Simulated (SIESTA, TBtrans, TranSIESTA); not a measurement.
# Green-function transport: Ga chain with two Cl atoms in line (relaxed at zero bias, lead layers held), part 2 of 2

Aim: the current through Ga chain with two Cl atoms in line (relaxed at zero bias, lead layers held) as the bias grows, with the potential solved under bias. The current runs along the third cell vector; the first and last atoms are layers of the leads.

SIESTA 5.4.2, TranSIESTA 5.4.2 and TBtrans 5.4.2; PBE, numerical atomic orbitals (DZP), PseudoDojo norm-conserving files converted to PSML; Green functions with half-infinite leads (the session's first sound run).

So far, transmission at the Fermi level: step 5 (transmission at zero bias) 0.149; step 7 (bias 0.25 V) 0.152. Also open channels of the lead: step 5 3.00.

## (8) The open system under bias, bias 0.5 V

This step: PBE, numerical atomic orbitals (DZP), PseudoDojo norm-conserving files converted to PSML; open system by non-equilibrium Green functions (TranSIESTA 5.4.2).

The bias moves on to 0.5 V from the last converged density.

File DEV.fdf:

```
SystemLabel DEV
NumberOfAtoms 12
NumberOfSpecies 2
%block ChemicalSpeciesLabel
  1 31 Ga
  2 17 Cl
%endblock ChemicalSpeciesLabel
LatticeConstant 1.0 Ang
%block LatticeVectors
  9.000000 0.000000 0.000000
  0.000000 9.000000 0.000000
  0.000000 0.000000 29.137000
%endblock LatticeVectors
AtomicCoordinatesFormat Ang
%block AtomicCoordinatesAndAtomicSpecies
  4.500000 4.500000 1.275000 1
  4.500000 4.500000 3.825000 1
  4.500000 4.500000 6.375000 1
  4.500000 4.500000 8.686779 1
  4.500000 4.500000 11.036474 1
  4.500000 4.500000 13.172772 2
  4.500000 4.500000 15.964183 2
  4.500000 4.500000 18.100486 1
  4.500000 4.500000 20.450202 1
  4.500000 4.500000 22.762000 1
  4.500000 4.500000 25.312000 1
  4.500000 4.500000 27.862000 1
%endblock AtomicCoordinatesAndAtomicSpecies
XC.Functional GGA
XC.Authors PBE
PAO.BasisSize DZP
PAO.EnergyShift 0.01 Ry
PAO.SplitNorm 0.15
Mesh.Cutoff 250 Ry
ElectronicTemperature 300 K
Spin non-polarized
MaxSCFIterations 120
SCF.MustConverge true
SCF.DM.Tolerance 0.002
SCF.H.Tolerance 0.03 eV
TS.SCF.DM.Tolerance 0.0001
TS.SCF.H.Tolerance 3.675e-04 Ry
SCF.Mixer.Method Pulay
SCF.Mixer.Weight 0.1
SCF.Mixer.History 4
WriteMullikenPop 1
%block kgrid.MonkhorstPack
  1 0 0 0.0
  0 1 0 0.0
  0 0 6 0.0
%endblock kgrid.MonkhorstPack
%block TS.Elecs
  Left
  Right
%endblock TS.Elecs
%block TS.Elec.Left
  HS ELEC.TSHS
  DM-init bulk
  chemical-potential Left
  semi-inf-direction -A3
  electrode-position 1
  bulk true
  Eta 0.0001 eV
  Out-of-core true
  tbt.Out-of-core false
%endblock TS.Elec.Left
%block TS.Elec.Right
  HS ELEC.TSHS
  DM-init bulk
  chemical-potential Right
  semi-inf-direction +A3
  electrode-position end -1
  bulk true
  Eta 0.0001 eV
  Out-of-core true
  tbt.Out-of-core false
%endblock TS.Elec.Right
%block TS.ChemPots
  Left
  Right
%endblock TS.ChemPots
%block TS.ChemPot.Left
  mu V/2
  contour.eq
    begin
      C-Left
      T-Left
    end
%endblock TS.ChemPot.Left
%block TS.Contour.C-Left
  part circle
  from -40.0 eV + V/2 to -10 kT + V/2
  points 25
  method g-legendre
%endblock TS.Contour.C-Left
%block TS.Contour.T-Left
  part tail
  from prev to inf
  points 10
  method g-fermi
%endblock TS.Contour.T-Left
%block TS.ChemPot.Right
  mu -V/2
  contour.eq
    begin
      C-Right
      T-Right
    end
%endblock TS.ChemPot.Right
%block TS.Contour.C-Right
  part circle
  from -40.0 eV - V/2 to -10 kT - V/2
  points 25
  method g-legendre
%endblock TS.Contour.C-Right
%block TS.Contour.T-Right
  part tail
  from prev to inf
  points 10
  method g-fermi
%endblock TS.Contour.T-Right
TS.Elecs.Neglect.Principal true
TS.Contours.Eq.Pole 2.5 eV
%block TS.Contours.nEq
  neq
%endblock TS.Contours.nEq
%block TS.Contour.nEq.neq
  part line
  from -|V|/2 - 5 kT to |V|/2 + 5 kT
  delta 0.02 eV
  method mid-rule
%endblock TS.Contour.nEq.neq
SaveElectrostaticPotential true
DM.UseSaveDM true
SolutionMethod transiesta
TS.Voltage 0.5 eV
TS.SCF.dQ.Converge false
TS.Contours.nEq.Eta 0.005 eV
```

Run with:

```console
OMP_NUM_THREADS=1 mpirun -n 2 siesta DEV.fdf > main.scf0.5.out
```

Elapsed: 23 s, on 2 MPI ranks of Arm Neoverse V2, shared host; peak memory 0.74 GiB.

Electrostatic, mean over the points within 1.5 Å of the atoms' projections. The potential energy less that at 0 V, bias 0.5 V by z:

z (Å), potential energy less that at 0 V, bias 0.5 V (eV) and a bar from the least value:
```
        0      0.250 #############################
        1      0.249 #############################
        2      0.248 #############################
        3      0.248 #############################
        4      0.248 #############################
        5      0.250 #############################
        6      0.252 #############################
        7      0.248 #############################
        8      0.254 #############################
        9      0.269 ##############################
       10      0.264 ##############################
       11      0.256 #############################
       12      0.180 #########################
       13      0.151 #######################
       14      0.095 ####################
       15     -0.077 ###########
       16     -0.148 #######
       17     -0.173 #####
       18     -0.250 #
       19     -0.267 
       20     -0.270 
       21     -0.260 #
       22     -0.247 #
       23     -0.251 #
       24     -0.250 #
       25     -0.249 #
       26     -0.249 #
       27     -0.250 #
       28     -0.251 #
       29     -0.252 #
```

The open region is not held to a fixed charge; it ends 0.10 electron over neutrality, which is much: levels can be shifted.

## (9) Transmission and current under bias, bias 0.5 V

This step: PBE, numerical atomic orbitals (DZP), PseudoDojo norm-conserving files converted to PSML; open system by non-equilibrium Green functions (TBtrans 5.4.2).

File TBT.fdf:

```
TS.Voltage 0.5 eV
%block TBT.k
  1 0 0 0.0
  0 1 0 0.0
  0 0 1 0.0
%endblock TBT.k
%block TBT.Contour.line
  from -2.0125 eV to 2.0125 eV
  delta 0.025 eV
  method mid-rule
%endblock TBT.Contour.line
TBT.T.Bulk true
TBT.DOS.Gf true
TBT.T.Eig 3
TBT.Elecs.Eta 0.0001 eV
TBT.DOS.A true
TBT.Current.Orb true
%include DEV.fdf
```

Run with:

```console
OMP_NUM_THREADS=1 mpirun -n 2 tbtrans TBT.fdf > main.tbt0.5.out
```

Wall time 2.2 s (2 MPI ranks); peak memory 0.19 GiB.

One spin; bias 0.5 V; set to 0 where a lead has no channel. Table of transmission by energy, zero at the mean Fermi level:

```csv
energy (eV),transmission
-2.000,0.0602
-1.900,0.0589
-1.800,0.0561
-1.700,0
-1.600,0.0537
-1.500,0.0579
-1.400,0.0589
-1.375,0.0589
-1.300,0.0575
-1.200,0
-1.100,0.0612
-1.000,0.0673
-0.900,0.0707
-0.800,0.0743
-0.700,0.0783
-0.600,0.0828
-0.500,0.0880
-0.400,0.0938
-0.300,0.100
-0.200,0.108
-0.100,0.116
0.000,0.125
0.100,0.163
0.200,0.167
0.300,0.177
0.400,0.188
0.500,0.201
0.600,0.214
0.700,0.228
0.800,0.243
0.900,0.256
1.000,0.270
1.100,0.281
1.200,0.292
1.300,0.300
1.400,0.306
1.500,0.309
1.575,0.309
1.600,0.309
1.700,0.307
1.800,0.302
1.900,0.294
2.000,0.285
```

The current is 5.41 μA for both spins, so I/V is 0.140 G0. TBtrans prints one spin, half of that. By hand: Landauer's sum over the window from -0.25 to 0.25 eV: T at five even points is 0.104, 0.114, 0.125, 0.163, 0.172, Simpson's rule gives a mean of 0.136, and I ≈ 77.48 µS × 0.136 × 0.5 V = 5.28 μA, with sharp Fermi edges.

## (10) The open system under bias, bias 0.75 V

This step: PBE, numerical atomic orbitals (DZP), PseudoDojo norm-conserving files converted to PSML; open system by non-equilibrium Green functions (TranSIESTA 5.4.2).

The bias moves on to 0.75 V from the last converged density.

DEV.fdf, as its differences from that of step 8:

```diff
@@ -135,3 +135,3 @@
 SolutionMethod transiesta
-TS.Voltage 0.5 eV
+TS.Voltage 0.75 eV
 TS.SCF.dQ.Converge false
```

Run with:

```console
OMP_NUM_THREADS=1 mpirun -n 2 siesta DEV.fdf > main.scf0.75.out
```

Run time: 23 s. Hardware: 2 MPI ranks; peak memory 0.75 GiB.

Electrostatic, mean over the points within 1.5 Å of the atoms' projections. The potential energy less that at 0 V, bias 0.75 V by z:

```csv
z (Å),"potential energy less that at 0 V, bias 0.75 V (eV)"
0,0.375
1,0.374
2,0.372
3,0.371
4,0.371
5,0.374
6,0.377
7,0.371
8,0.381
9,0.404
10,0.397
11,0.385
12,0.270
13,0.226
14,0.144
15,-0.115
16,-0.222
17,-0.258
18,-0.373
19,-0.400
20,-0.406
21,-0.390
22,-0.370
23,-0.376
24,-0.375
25,-0.373
26,-0.373
27,-0.374
28,-0.376
29,-0.377
```

The open region is not held to a fixed charge; it ends 0.10 electron over neutrality, which is much: levels can be shifted.

## (11) Transmission and current under bias, bias 0.75 V

This step: PBE, numerical atomic orbitals (DZP), PseudoDojo norm-conserving files converted to PSML; open system by non-equilibrium Green functions (TBtrans 5.4.2).

TBT.fdf, as its differences from that of step 9:

```diff
@@ -1,2 +1,2 @@
-TS.Voltage 0.5 eV
+TS.Voltage 0.75 eV
 %block TBT.k
```

Run with:

```console
OMP_NUM_THREADS=1 mpirun -n 2 tbtrans TBT.fdf > main.tbt0.75.out
```

Run time: 2.2 s. Hardware: 2 MPI ranks; peak memory 0.19 GiB.

One spin; bias 0.75 V; set to 0 where a lead has no channel. Table of transmission by energy, zero at the mean Fermi level:

```csv
energy (eV),transmission
-2.000,0.0606
-1.800,0
-1.600,0.0586
-1.400,0.0605
-1.250,0.0615
-1.200,0.0611
-1.000,0.0593
-0.800,0.0750
-0.600,0.0837
-0.400,0.0946
-0.200,0.108
0.000,0.125
0.200,0.178
0.400,0.189
0.600,0.213
0.800,0.239
1.000,0.264
1.200,0.285
1.400,0.297
1.575,0.301
1.600,0.301
1.800,0.294
2.000,0.278
```

The current is 7.94 μA for both spins, so I/V is 0.137 G0. TBtrans prints one spin, half of that. By hand: Landauer's sum over the window from -0.375 to 0.375 eV: T at five even points is 0.0962, 0.109, 0.125, 0.180, 0.187, Simpson's rule gives a mean of 0.141, and I ≈ 77.48 µS × 0.141 × 0.75 V = 8.18 μA, with sharp Fermi edges.

## (12) Transmission and current under bias, bias 1 V

The self-consistent run for this step, of the same form as before, is left out; it ended after 12 cycles with 0.10 electron out of balance.

TBT.fdf, as its differences from that of step 11:

```diff
@@ -1,2 +1,2 @@
-TS.Voltage 0.75 eV
+TS.Voltage 1.0 eV
 %block TBT.k
```

Run with:

```console
OMP_NUM_THREADS=1 mpirun -n 2 tbtrans TBT.fdf > main.tbt1.out
```

It took 2.2 s on 2 MPI ranks; peak memory 0.19 GiB.

One spin; bias 1 V; set to 0 where a lead has no channel. Table of transmission by energy, zero at the mean Fermi level:

energy (eV), transmission and a bar:
```
   -2.000      0.051 ###
   -1.900      0.026 
   -1.800      0.058 ####
   -1.700      0.060 ####
   -1.600      0.060 ####
   -1.500      0.061 ####
   -1.400      0.062 ####
   -1.300      0.063 ####
   -1.200      0.064 ####
   -1.125      0.065 ####
   -1.100      0.065 ####
   -1.000      0.054 ###
   -0.900      0.034 #
   -0.800      0.075 ######
   -0.700      0.080 ######
   -0.600      0.085 #######
   -0.500      0.090 #######
   -0.400      0.096 ########
   -0.300      0.102 #########
   -0.200      0.109 #########
   -0.100      0.117 ##########
    0.000      0.126 ###########
    0.100      0.135 ############
    0.200      0.146 ##############
    0.300      0.196 ###################
    0.400      0.194 ###################
    0.500      0.202 ####################
    0.600      0.212 #####################
    0.700      0.224 ######################
    0.800      0.235 ########################
    0.900      0.247 #########################
    1.000      0.257 ##########################
    1.100      0.267 ###########################
    1.200      0.275 ############################
    1.300      0.282 #############################
    1.400      0.286 ##############################
    1.500      0.289 ##############################
    1.575      0.290 ##############################
    1.600      0.289 ##############################
    1.700      0.288 ##############################
    1.800      0.284 #############################
    1.900      0.278 #############################
    2.000      0.270 ############################
```

The current is 10.6 μA for both spins, so I/V is 0.136 G0. TBtrans prints one spin, half of that.

## (13) Transmission and current under bias, bias 1.25 V

TBT.fdf, as its differences from that of step 12:

```diff
@@ -1,2 +1,2 @@
-TS.Voltage 1.0 eV
+TS.Voltage 1.25 eV
 %block TBT.k
```

Run with:

```console
OMP_NUM_THREADS=1 mpirun -n 2 tbtrans TBT.fdf > main.tbt1.25.out
```

It took 2.2 s on 2 MPI ranks; peak memory 0.19 GiB.

One spin; bias 1.25 V; set to 0 where a lead has no channel. Transmission against energy, zero at the mean Fermi level:

energy (eV), transmission and a bar:
```
   -2.000      0.052 ######
   -1.900      0.061 #######
   -1.800      0.062 #######
   -1.700      0.062 #######
   -1.600      0.062 #######
   -1.500      0.063 #######
   -1.400      0.063 #######
   -1.300      0.065 #######
   -1.200      0.066 #######
   -1.100      0.068 #######
   -1.000      0.069 #######
   -0.975      0.069 ########
   -0.900      0.065 #######
   -0.800      0.000 
   -0.700      0.080 #########
   -0.600      0.086 #########
   -0.500      0.091 ##########
   -0.400      0.097 ###########
   -0.300      0.103 ###########
   -0.200      0.110 ############
   -0.100      0.118 #############
    0.000      0.127 ##############
    0.100      0.136 ###############
    0.200      0.145 ################
    0.300      0.156 #################
    0.400      0.224 ########################
    0.500      0.206 ######################
    0.600      0.212 #######################
    0.700      0.221 ########################
    0.800      0.231 #########################
    0.900      0.240 ##########################
    1.000      0.249 ###########################
    1.100      0.257 ############################
    1.200      0.264 #############################
    1.300      0.270 #############################
    1.400      0.274 ##############################
    1.500      0.276 ##############################
    1.575      0.276 ##############################
    1.600      0.276 ##############################
    1.700      0.275 ##############################
    1.800      0.271 #############################
    1.900      0.266 #############################
    2.000      0.260 ############################
```

The current is 13.3 μA for both spins, so I/V is 0.137 G0. TBtrans prints one spin, half of that.

## (14) Transmission and current under bias, bias 1.5 V

The self-consistent run for this step, of the same form as before, is left out; it ended after 13 cycles with 0.10 electron out of balance.

TBT.fdf, as its differences from that of step 13:

```diff
@@ -1,2 +1,2 @@
-TS.Voltage 1.25 eV
+TS.Voltage 1.5 eV
 %block TBT.k
```

Run with:

```console
OMP_NUM_THREADS=1 mpirun -n 2 tbtrans TBT.fdf > main.tbt1.5.out
```

It took 2.2 s on 2 MPI ranks; peak memory 0.2 GiB.

One spin; bias 1.5 V; set to 0 where a lead has no channel. Transmission against energy, zero at the mean Fermi level:

energy (eV), transmission and a bar:
```
   -2.000      0.064 #######
   -1.900      0.064 #######
   -1.800      0.064 #######
   -1.700      0.064 #######
   -1.600      0.064 #######
   -1.500      0.064 #######
   -1.400      0.065 #######
   -1.300      0.066 ########
   -1.200      0.068 ########
   -1.100      0.070 ########
   -1.000      0.072 ########
   -0.900      0.074 ########
   -0.850      0.074 #########
   -0.800      0.073 ########
   -0.700      0.000 
   -0.600      0.084 ##########
   -0.500      0.093 ###########
   -0.400      0.099 ###########
   -0.300      0.105 ############
   -0.200      0.112 #############
   -0.100      0.119 ##############
    0.000      0.127 ###############
    0.100      0.136 ################
    0.200      0.145 #################
    0.300      0.155 ##################
    0.400      0.165 ###################
    0.500      0.175 ####################
    0.600      0.217 #########################
    0.700      0.219 #########################
    0.800      0.226 ##########################
    0.900      0.233 ###########################
    1.000      0.240 ############################
    1.100      0.246 ############################
    1.200      0.252 #############################
    1.300      0.256 #############################
    1.400      0.259 ##############################
    1.500      0.261 ##############################
    1.575      0.261 ##############################
    1.600      0.261 ##############################
    1.700      0.260 ##############################
    1.800      0.258 ##############################
    1.900      0.254 #############################
    2.000      0.248 #############################
```

The current is 15.4 μA for both spins, so I/V is 0.133 G0. TBtrans prints one spin, half of that. By hand: Landauer's sum over the window from -0.75 to 0.75 eV: T at five even points is 0.0622, 0.100, 0.127, 0.162, 0.222, Simpson's rule gives a mean of 0.132, and I ≈ 77.48 µS × 0.132 × 1.5 V = 15.4 μA, with sharp Fermi edges.

## (15) Side by side

The runs compared:

```csv
bias (V),"current (A, both spins)"
0.25,2.95e-6
0.5,5.41e-6
0.75,7.94e-6
1,1.06e-5
1.25,1.33e-5
1.5,1.54e-5
```

The runs together. Transmission against energy, zero at the mean Fermi level:

```csv
energy (eV),0.25,0.5,0.75,1,1.25,1.5
-2.0000,0.0598,0.0602,0.0606,0.0515,0.0522,0.0643
-1.7500,0.0572,0.0476,0.0492,0.0593,0.0616,0.0637
-1.5000,0.0483,0.0579,0.0596,0.0610,0.0625,0.0644
-1.4500,0.0543,0.0585,0.0600,0.0614,0.0629,0.0648
-1.2500,0.0526,0.0489,0.0615,0.0635,0.0653,0.0672
-1.1250,0.0636,0.0556,0.0511,0.0648,0.0673,0.0694
-1.0000,0.0673,0.0673,0.0593,0.0540,0.0690,0.0720
-0.7500,0.0757,0.0762,0.0770,0.0777,0.0695,0.0622
-0.5000,0.0874,0.0880,0.0888,0.0899,0.0913,0.0927
-0.2500,0.103,0.104,0.105,0.106,0.107,0.108
0.0000,0.152,0.125,0.125,0.126,0.127,0.127
0.2500,0.170,0.172,0.178,0.151,0.151,0.150
0.5000,0.201,0.201,0.201,0.202,0.206,0.175
0.7500,0.237,0.235,0.233,0.230,0.226,0.222
1.0000,0.273,0.270,0.264,0.257,0.249,0.240
1.2500,0.301,0.296,0.289,0.279,0.267,0.254
1.5000,0.314,0.309,0.300,0.289,0.276,0.261
1.5750,0.315,0.309,0.301,0.290,0.276,0.261
1.7500,0.310,0.305,0.297,0.286,0.273,0.259
2.0000,0.289,0.285,0.278,0.270,0.260,0.248
```

## (16) The I-V curve

This step: PBE, numerical atomic orbitals (DZP), PseudoDojo norm-conserving files converted to PSML; open system by non-equilibrium Green functions (SIESTA post-processed).

The currents of all voltages are gathered, beside the estimate that a fixed zero-bias T(E) would give.

The current through one cell, both spins by bias:

```csv
bias (V),self-consistent (μA),from the zero-bias transmission (μA)
0.000,0,0
0.250,2.95,2.94
0.500,5.41,6.10
0.750,7.94,8.86
1.000,10.6,11.6
1.250,13.3,14.5
1.500,15.4,17.4
```

## (17) The open system under bias

This step: PBE, numerical atomic orbitals (DZP), PseudoDojo norm-conserving files converted to PSML; open system by non-equilibrium Green functions (TranSIESTA 5.4.2).

This case is set to 5 V without a zero-bias run before it.

DEV.fdf, as its differences from that of step 10:

```diff
@@ -36,3 +36,3 @@
 Spin non-polarized
-MaxSCFIterations 120
+MaxSCFIterations 75
 SCF.MustConverge true
@@ -135,3 +135,3 @@
 SolutionMethod transiesta
-TS.Voltage 0.75 eV
+TS.Voltage 5.0 eV
 TS.SCF.dQ.Converge false
```

Run with:

```console
OMP_NUM_THREADS=1 mpirun -n 2 siesta DEV.fdf > main.v0.scf5.out
```

Elapsed: 3.7 s, on 2 MPI ranks; peak memory 0.2 GiB.

The program refused the input before any cycle.

The fault put into the input: a first voltage of several volts (bias = [5.0]).

The program wants the density file of a run at 0 V, and none was at hand; from there the bias is raised in steps of some tenths of a volt.

## (18) What came out

* conductance, first run: 0.149 G₀
* largest force component left on a free atom in the relaxation shown, at its settings: 0.0232 eV/Å
* current at 1.5 V, first run: 15.4 μA

What this shows: The junction conducts 0.149 G0 at zero bias and carries 15.4 μA at 1.5 V. The junction passes 5.0 % of what the lead's channels allow. At 1.5 V the self-consistent current is 0.88 times what the zero-bias transmission gives. The open region's charge is off by over 0.1 electron in 2 of the runs shown, so levels there can be shifted. The leads are evenly spaced chains of single atoms, an idealisation: real ones can dimerise or buckle, and some carry moments. Of the session's 19 records, 4 are not shown: repeated electrode runs and relaxations, cycles of the same form as earlier ones, some side tests of settings, or summaries that rest on unsound runs.

[Logs are printed without paths, hosts, clocks, repeated set-up lines and the standing remarks that a program may print on its own settings, such as how far it seeks lower states.]

[Hosts, paths, dates, database ids (printed as entryN), source tags and the programs' standing remarks are cut or masked in the printed files.]
